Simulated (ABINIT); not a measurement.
# A GW run on AlGaAs2 (zincblende [001] superlattice) (P-4m2) in ABINIT, with inputs changed

What do changed inputs do to GW on AlGaAs2 (zincblende [001] superlattice) (P-4m2)?

Program: ABINIT 10.8.3. Level of theory: PBEsol and many-body steps on it, plane waves. Results are calculated unless marked as measured.

The structure was built from a prototype and need not be the compound's stable phase.

### 1. The structure

The structure is tetragonal, space group P-4m2 (No. 115). The conventional cell has a = 4.012 Å, b = 4.012 Å, c = 11.308 Å, α = 90.00°, β = 90.00°, γ = 90.00°. Nearest to Ga lie 4 As at 2.45 Å. Nearest to As lie 4 Ga at 2.45 Å. Nearest to As lie 2 Al at 2.45 Å and 2 Ga at 2.45 Å. Al has 4 As at 2.45 to 2.46 Å nearest. Nearest to As lie 4 Al at 2.46 Å. It derives from GaAs. Farther neighbours are not listed.

The structure was relaxed with PBEsol. The structure type comes from a generator and need not be one that this composition takes. The runs that relaxed it are not among those shown.

### 2. Screening, 4×4×1 mesh, 182 bands, screening to 108.8 eV

This step: ABINIT 10.8.3; RPA screening on PBEsol, plane waves, norm-conserving pseudopotentials.

The RPA dielectric matrix is built and inverted for each q.

run.abi reads:

```
acell 3*1.0 Angstrom
rprim 
  4.012070640132 0.000000000000 0.000000000000
  0.000000000000 4.012070640132 0.000000000000
  0.000000000000 0.000000000000 11.307870973057
ntypat 3
znucl 31 33 13
natom 8
typat 1 2 1 2 3 2 3 2
xred 
  0.000000000000 0.000000000000 0.062888263453
  0.500000000000 0.000000000000 0.187500000000
  0.500000000000 0.500000000000 0.312111736547
  0.000000000000 0.500000000000 0.437186699053
  0.000000000000 0.000000000000 0.562163356889
  0.500000000000 0.000000000000 0.687500000000
  0.500000000000 0.500000000000 0.812836643111
  0.000000000000 0.500000000000 0.937813300947
pp_dirpath "pseudos"
pseudos "Ga.upf, As.upf, Al.upf"
ecut 45
ngkpt 4 4 1
nshiftk 1
shiftk 0 0 0
kptopt 1
chksymbreak 0
istwfk *1
occopt 1
irdwfk 1
optdriver 3
nband 182
ecuteps 4
inclvkb 2
awtr 1
symchi 1
indata_prefix "in"
outdata_prefix "out"
tmpdata_prefix "tmp"
```

Started as:

```sh
$ OMP_NUM_THREADS=1 mpirun -n 4 abinit run.abi > log
```

The program printed:

```text
.Version 10.8.3 of ABINIT. v10.8.2 released Aug 2026.

 Symmetries : space group P-4 m 2 (#115); Bravais tP (primitive tetrag.)
[... echo of the input left out ...]
== DATASET  1 ==================================================================
-   mpi_nproc: 4, omp_nthreads: 1 (-1 if OMP is not activated)

--- !DatasetInfo
iteration_state: {dtset: 1, }
dimensions: {natom: 8, nkpt: 6, mband: 182, nsppol: 1, nspinor: 1, nspden: 1, mpw: 17765, }
cutoff_energies: {ecut:  45.0, pawecutdg:  -1.0, }
electrons: {nelect:   1.40000000E+02, charge:   0.00000000E+00, occopt:   1.00000000E+00, tsmear:   1.00000000E-02, }

 SCREENING: Calculation of the susceptibility and dielectric matrices

 Based on a program developped by R.W. Godby, V. Olevano, G. Onida, and L. Reining.
 Incorporated in ABINIT by V. Olevano, G.-M. Rignanese, and M. Torrent.
.Using double precision arithmetic ; gwpc =  8

[... cell and pseudopotentials left out ...]
--------------------------------------------------------------------------------

 ==== K-mesh for the wavefunctions ====
 Number of points in the irreducible wedge :     6
[... list of points left out ...]
 Together with  8 symmetry operations and time-reversal symmetry
 yields    16 points in the full Brillouin Zone.

 ==== Q-mesh for the screening function ====
 Number of points in the irreducible wedge :     6
[... list of points left out ...]
 Together with  8 symmetry operations and time-reversal symmetry
 yields    16 points in the full Brillouin Zone.

 setmesh: FFT mesh size selected  =    40x   40x   96
          total number of points  =       153600

 vcoul_init : cutoff-mode = AUXILIARY_FUNCTION
 q-points for optical limit:   1
     1)      0.000010    0.000020    0.000030

- screening: taking advantage of time-reversal symmetry
- Maximum band index for partially occupied states nbvw = 70
- Remaining bands to be divided among processors   nbcw = 112
- Number of bands treated by each node ~28

 Number of electrons calculated from density =  140.0000; Expected =  140.0000
 average of density, n =  0.113976
 r_s =    1.2795
 omega_plasma =   32.5658 [eV]

 calculating chi0 at frequencies [eV] :
  1    0.000000E+00    0.000000E+00
  2    0.000000E+00    3.256584E+01

--------------------------------------------------------------------------------
  q-point number  1        q = ( 0.000000, 0.000000, 0.000000) [r.l.u.]
--------------------------------------------------------------------------------
[... chi0 elements left out ...]
 For q-point:  0.000010 0.000020 0.000030
  dielectric constant =  24.1955
  dielectric constant without local fields =  26.2088

  Average fulfillment of the sum rule on Im[epsilon] for q-point    1 :     24.89  [%]
[... wings left out ...]
  q-point number  2        q = ( 0.250000, 0.000000, 0.000000) [r.l.u.]
--------------------------------------------------------------------------------
[... chi0 elements left out ...]
  Average fulfillment of the sum rule on Im[epsilon] for q-point    2 :     25.86  [%]

 [... 4 further q-points ...]
```

Elapsed: 9.4 min, on 4 MPI ranks of Arm Neoverse V1, shared host; peak memory 7.1 GiB.

This step gave:

```yaml
eps_infinity_with_local_fields_on_this_mesh_along_the_program_s_q_direction: 24.20
the_same_without_local_fields: 26.21
plasma_frequency: 32.57 eV
plane_waves_in_the_screening_matrix: 479
```

Local fields lower ε∞ by 8 %. On a Γ-centred mesh this coarse the value itself is usually too large, while a short band sum pulls it down.

### 3. Base

The self-energy is evaluated for the states that the input lists, and the levels follow from it, in one-shot runs by the linearised quasiparticle equation.

This step: G0W0 on PBEsol, plane waves, norm-conserving pseudopotentials.

Edit run.abi of step 2 so:

```diff
@@ -29,8 +29,15 @@
 irdwfk 1
-optdriver 3
+optdriver 4
 nband 182
+gwcalctyp 0
+ecutsigx 45
+symsigma 1
+nkptgw 1
+kptgw 
+  0.0000000000 0.0000000000 0.0000000000
+bdgw 
+  69 72
 ecuteps 4
-inclvkb 2
-awtr 1
-symchi 1
+irdscr 1
+ppmodel 1
 indata_prefix "in"
```

The program printed:

```text
.Version 10.8.3 of ABINIT. v10.8.2 released Aug 2026.

 Symmetries : space group P-4 m 2 (#115); Bravais tP (primitive tetrag.)
[... echo of the input left out ...]
== DATASET  1 ==================================================================
-   mpi_nproc: 4, omp_nthreads: 1 (-1 if OMP is not activated)

--- !DatasetInfo
iteration_state: {dtset: 1, }
dimensions: {natom: 8, nkpt: 6, mband: 182, nsppol: 1, nspinor: 1, nspden: 1, mpw: 17765, }
cutoff_energies: {ecut:  45.0, pawecutdg:  -1.0, }
electrons: {nelect:   1.40000000E+02, charge:   0.00000000E+00, occopt:   1.00000000E+00, tsmear:   1.00000000E-02, }

 SIGMA: Calculation of the GW corrections

 Based on a program developped by R.W. Godby, V. Olevano, G. Onida, and L. Reining.
 Incorporated in ABINIT by V. Olevano, G.-M. Rignanese, and M. Torrent.
.Using double precision arithmetic ; gwpc =  8

[... cell and pseudopotentials left out ...]
--------------------------------------------------------------------------------

 ==== K-mesh for the wavefunctions ====
 Number of points in the irreducible wedge :     6
[... list of points left out ...]
 Together with  8 symmetry operations and time-reversal symmetry
 yields    16 points in the full Brillouin Zone.

 ==== Q-mesh for screening function ====
 Number of points in the irreducible wedge :     6
[... list of points left out ...]
 Together with  8 symmetry operations and time-reversal symmetry
 yields    16 points in the full Brillouin Zone.

 vcoul_init : cutoff-mode = AUXILIARY_FUNCTION
 q-points for optical limit:   1
     1)      0.000010    0.000020    0.000030
 setmesh: FFT mesh size selected  =    54x   54x  144
          total number of points  =       419904

 Number of electrons calculated from density =  140.0000; Expected =  140.0000
 average of density, n =  0.113976
 r_s =    1.2795
 omega_plasma =   32.5658 [eV]

 === KS Band Gaps ===
  >>>> For spin  1
   Minimum direct gap =   1.0545 [eV], located at k-point      :   0.0000  0.0000  0.0000
   Fundamental gap    =   1.0545 [eV], Top of valence bands at :   0.0000  0.0000  0.0000
                                       Bottom of conduction at :   0.0000  0.0000  0.0000
 SIGMA fundamental parameters:
 PLASMON POLE MODEL  1
 number of plane-waves for SigmaX                17765
 number of plane-waves for SigmaC and W            479
 number of plane-waves for wavefunctions         17765
 number of bands                                   182
 number of independent spin polarizations            1
 number of spinorial components                      1
 number of k-points in IBZ                           6
 number of q-points in IBZ                           6
 number of symmetry operations                       8
 number of k-points in BZ                           16
 number of q-points in BZ                           16
 number of frequencies for dSigma/dE                 9
 frequency step for dSigma/dE [eV]                0.25
 number of omega for Sigma on real axis              0
 max omega for Sigma on real axis  [eV]           0.00
 zcut for avoiding poles [eV]                     0.10

 EPSILON^-1 parameters (SCR file):
 dimension of the eps^-1 matrix on file            479
 dimension of the eps^-1 matrix used               479
 number of plane-waves for wavefunctions         17765
 number of bands                                   182
 number of q-points in IBZ                           6
 number of frequencies                               2
 number of real frequencies                          1
 number of imag frequencies                          1

 matrix elements of self-energy operator (all in [eV])

 Perturbative Calculation

--- !SelfEnergy_ee
iteration_state: {dtset: 1, }
kpoint     : [   0.000,    0.000,    0.000, ]
spin       : 1
KS_gap     :    1.055
QP_gap     :    1.720
Delta_QP_KS:    0.665
data: !SigmaeeData |
     Band     E0 <VxcDFT>   SigX SigC(E0)      Z dSigC/dE  Sig(E)    E-E0       E
       69   5.075 -13.777 -15.384   1.729   0.789  -0.267 -13.681   0.097   5.172
       70   5.075 -13.777 -15.384   1.729   0.789  -0.267 -13.681   0.097   5.172
       71   6.130 -13.319  -9.260  -3.102   0.796  -0.256 -12.557   0.762   6.892
       72   6.394  -9.397  -5.538  -3.463   0.803  -0.246  -9.079   0.318   6.712

== END DATASET(S) ==============================================================
================================================================================

 -outvars: echo values of variables after computation  --------
           etotal      0.0000000000E+00
            nband         182
             nkpt           6
          spgroup         115
 [... the other variables as echoed above ...]

 Calculation completed.
```

Wall time 25 s (4 MPI ranks); peak memory 3.5 GiB; 1.7 min of CPU time.

Numbers from this step:

```yaml
g0w0_gap_on_the_points_computed: 1.54 eV
starting_gap_on_the_mesh: 1.055 eV
k_of_the_valence_top: 0, 0, 0
k_of_the_conduction_bottom: 0, 0, 0
z_at_the_valence_top: 0.789
z_at_the_conduction_bottom: 0.803
least_direct_g0w0_gap_on_the_computed_points: 1.54 eV
```

The gap on the mesh goes from 1.05 eV to 1.54 eV, a correction of +0.49 eV.

### 4. Scissors in G

Edit run.abi of step 3 so:

```diff
@@ -42,2 +42,3 @@
 ppmodel 1
+mbpt_sciss 0.5 eV
 indata_prefix "in"
```

The program printed:

```text
.Version 10.8.3 of ABINIT. v10.8.2 released Aug 2026.

 Symmetries : space group P-4 m 2 (#115); Bravais tP (primitive tetrag.)
[... echo of the input left out ...]
== DATASET  1 ==================================================================
-   mpi_nproc: 4, omp_nthreads: 1 (-1 if OMP is not activated)

--- !DatasetInfo
iteration_state: {dtset: 1, }
dimensions: {natom: 8, nkpt: 6, mband: 182, nsppol: 1, nspinor: 1, nspden: 1, mpw: 17765, }
cutoff_energies: {ecut:  45.0, pawecutdg:  -1.0, }
electrons: {nelect:   1.40000000E+02, charge:   0.00000000E+00, occopt:   1.00000000E+00, tsmear:   1.00000000E-02, }

 SIGMA: Calculation of the GW corrections

 Based on a program developped by R.W. Godby, V. Olevano, G. Onida, and L. Reining.
 Incorporated in ABINIT by V. Olevano, G.-M. Rignanese, and M. Torrent.
.Using double precision arithmetic ; gwpc =  8

[... cell and pseudopotentials left out ...]
--------------------------------------------------------------------------------

 ==== K-mesh for the wavefunctions ====
 Number of points in the irreducible wedge :     6
[... list of points left out ...]
 Together with  8 symmetry operations and time-reversal symmetry
 yields    16 points in the full Brillouin Zone.

 ==== Q-mesh for screening function ====
 Number of points in the irreducible wedge :     6
[... list of points left out ...]
 Together with  8 symmetry operations and time-reversal symmetry
 yields    16 points in the full Brillouin Zone.

 vcoul_init : cutoff-mode = AUXILIARY_FUNCTION
 q-points for optical limit:   1
     1)      0.000010    0.000020    0.000030
 setmesh: FFT mesh size selected  =    54x   54x  144
          total number of points  =       419904

 Number of electrons calculated from density =  140.0000; Expected =  140.0000
[...]
number of q-points in IBZ                           6
 number of symmetry operations                       8
 number of k-points in BZ                           16
 number of q-points in BZ                           16
 number of frequencies for dSigma/dE                 9
 frequency step for dSigma/dE [eV]                0.25
 number of omega for Sigma on real axis              0
 max omega for Sigma on real axis  [eV]           0.00
 zcut for avoiding poles [eV]                     0.10
 scissor energy [eV]                              0.50

 EPSILON^-1 parameters (SCR file):
 dimension of the eps^-1 matrix on file            479
 dimension of the eps^-1 matrix used               479
 number of plane-waves for wavefunctions         17765
 number of bands                                   182
 number of q-points in IBZ                           6
 number of frequencies                               2
 number of real frequencies                          1
 number of imag frequencies                          1

 matrix elements of self-energy operator (all in [eV])

 Perturbative Calculation

--- !SelfEnergy_ee
iteration_state: {dtset: 1, }
kpoint     : [   0.000,    0.000,    0.000, ]
spin       : 1
KS_gap     :    1.055
QP_gap     :    1.773
Delta_QP_KS:    0.718
data: !SigmaeeData |
     Band     E0 <VxcDFT>   SigX SigC(E0)      Z dSigC/dE  Sig(E)    E-E0       E
       69   5.075 -13.777 -15.384   1.765   0.791  -0.265 -13.652   0.125   5.200
       70   5.075 -13.777 -15.384   1.765   0.791  -0.265 -13.652   0.125   5.200
       71   6.130 -13.319  -9.260  -3.129   0.797  -0.254 -12.475   0.843   6.973
       72   6.394  -9.397  -5.538  -3.482   0.804  -0.244  -8.995   0.401   6.795

== END DATASET(S) ==============================================================
================================================================================

 -outvars: echo values of variables after computation  --------
           etotal      0.0000000000E+00
            nband         182
             nkpt           6
          spgroup         115
 [... the other variables as echoed above ...]

 Calculation completed.
```

Wall time 25 s (4 MPI ranks); peak memory 3.5 GiB; 1.7 min of CPU time.

Numbers from this step:

```
G0W0 gap on the points computed              : 1.595 eV
starting gap on the mesh                     : 1.055 eV
k of the valence top                         : 0, 0, 0
k of the conduction bottom                   : 0, 0, 0
Z at the valence top                         : 0.791
Z at the conduction bottom                   : 0.804
least direct G0W0 gap on the computed points : 1.595 eV
```

### 5. Fewer bands in the self-energy

Edit run.abi of step 4 so:

```diff
@@ -30,3 +30,3 @@
 optdriver 4
-nband 182
+nband 76
 gwcalctyp 0
@@ -42,3 +42,2 @@
 ppmodel 1
-mbpt_sciss 0.5 eV
 indata_prefix "in"
```

The program printed:

```text
.Version 10.8.3 of ABINIT. v10.8.2 released Aug 2026.

 Symmetries : space group P-4 m 2 (#115); Bravais tP (primitive tetrag.)
[... echo of the input left out ...]
== DATASET  1 ==================================================================
-   mpi_nproc: 4, omp_nthreads: 1 (-1 if OMP is not activated)

--- !DatasetInfo
iteration_state: {dtset: 1, }
dimensions: {natom: 8, nkpt: 6, mband: 76, nsppol: 1, nspinor: 1, nspden: 1, mpw: 17765, }
cutoff_energies: {ecut:  45.0, pawecutdg:  -1.0, }
electrons: {nelect:   1.40000000E+02, charge:   0.00000000E+00, occopt:   1.00000000E+00, tsmear:   1.00000000E-02, }

 SIGMA: Calculation of the GW corrections

 Based on a program developped by R.W. Godby, V. Olevano, G. Onida, and L. Reining.
 Incorporated in ABINIT by V. Olevano, G.-M. Rignanese, and M. Torrent.
.Using double precision arithmetic ; gwpc =  8

[... cell and pseudopotentials left out ...]
--------------------------------------------------------------------------------

 ==== K-mesh for the wavefunctions ====
 Number of points in the irreducible wedge :     6
[... list of points left out ...]
 Together with  8 symmetry operations and time-reversal symmetry
 yields    16 points in the full Brillouin Zone.

 ==== Q-mesh for screening function ====
 Number of points in the irreducible wedge :     6
[... list of points left out ...]
 Together with  8 symmetry operations and time-reversal symmetry
 yields    16 points in the full Brillouin Zone.

 vcoul_init : cutoff-mode = AUXILIARY_FUNCTION
 q-points for optical limit:   1
     1)      0.000010    0.000020    0.000030
 setmesh: FFT mesh size selected  =    54x   54x  144
          total number of points  =       419904

 Number of electrons calculated from density =  140.0000; Expected =  140.0000
[...]
number of k-points in IBZ                           6
 number of q-points in IBZ                           6
 number of symmetry operations                       8
 number of k-points in BZ                           16
 number of q-points in BZ                           16
 number of frequencies for dSigma/dE                 9
 frequency step for dSigma/dE [eV]                0.25
 number of omega for Sigma on real axis              0
 max omega for Sigma on real axis  [eV]           0.00
 zcut for avoiding poles [eV]                     0.10

 EPSILON^-1 parameters (SCR file):
 dimension of the eps^-1 matrix on file            479
 dimension of the eps^-1 matrix used               479
 number of plane-waves for wavefunctions         17765
 number of bands                                   182
 number of q-points in IBZ                           6
 number of frequencies                               2
 number of real frequencies                          1
 number of imag frequencies                          1

 matrix elements of self-energy operator (all in [eV])

 Perturbative Calculation

--- !SelfEnergy_ee
iteration_state: {dtset: 1, }
kpoint     : [   0.000,    0.000,    0.000, ]
spin       : 1
KS_gap     :    1.055
QP_gap     :    1.865
Delta_QP_KS:    0.810
data: !SigmaeeData |
     Band     E0 <VxcDFT>   SigX SigC(E0)      Z dSigC/dE  Sig(E)    E-E0       E
       69   5.075 -13.777 -15.384   3.723   0.829  -0.207 -12.024   1.754   6.829
       70   5.075 -13.777 -15.384   3.723   0.829  -0.207 -12.024   1.754   6.829
       71   6.130 -13.319  -9.260  -1.014   0.842  -0.187 -10.755   2.564   8.694
       72   6.394  -9.397  -5.538  -1.365   0.855  -0.170  -7.265   2.131   8.525

== END DATASET(S) ==============================================================
================================================================================

 -outvars: echo values of variables after computation  --------
           etotal      0.0000000000E+00
            nband          76
             nkpt           6
          spgroup         115
 [... the other variables as echoed above ...]

 Calculation completed.
```

Wall time 17 s (4 MPI ranks); peak memory 2.9 GiB.

Numbers from this step:

```yaml
g0w0_gap_on_the_points_computed: 1.696 eV
starting_gap_on_the_mesh: 1.055 eV
k_of_the_valence_top: 0, 0, 0
k_of_the_conduction_bottom: 0, 0, 0
z_at_the_valence_top: 0.829
z_at_the_conduction_bottom: 0.855
least_direct_g0w0_gap_on_the_computed_points: 1.696 eV
```

(Continued in part 2 of 2.)

[Paths, hosts, dates, memory and timing lines, banners, echoed tables and standing remarks are left out of the program output.]

[Logs are printed without paths, hosts, clocks, repeated set-up lines and the standing remarks that a program may print on its own settings, such as how far it seeks lower states.]

[Runs of the session that timed out or met a known fault of the program may be left out.]

[Hosts, paths, dates, database ids (printed as entryN), source tags and the programs' standing remarks are cut or masked in the printed files.]

[G0W0 gaps are taken among the corrected bands and points alone; a level outside them can change the order at an edge.]

[Where the unnamed code stands beside ABINIT at settings called matched, ABINIT's density can come from a denser mesh and the files from another edition; pairs whose starting gaps differed by over 0.03 eV were left out, so agreement reads better than it is.]
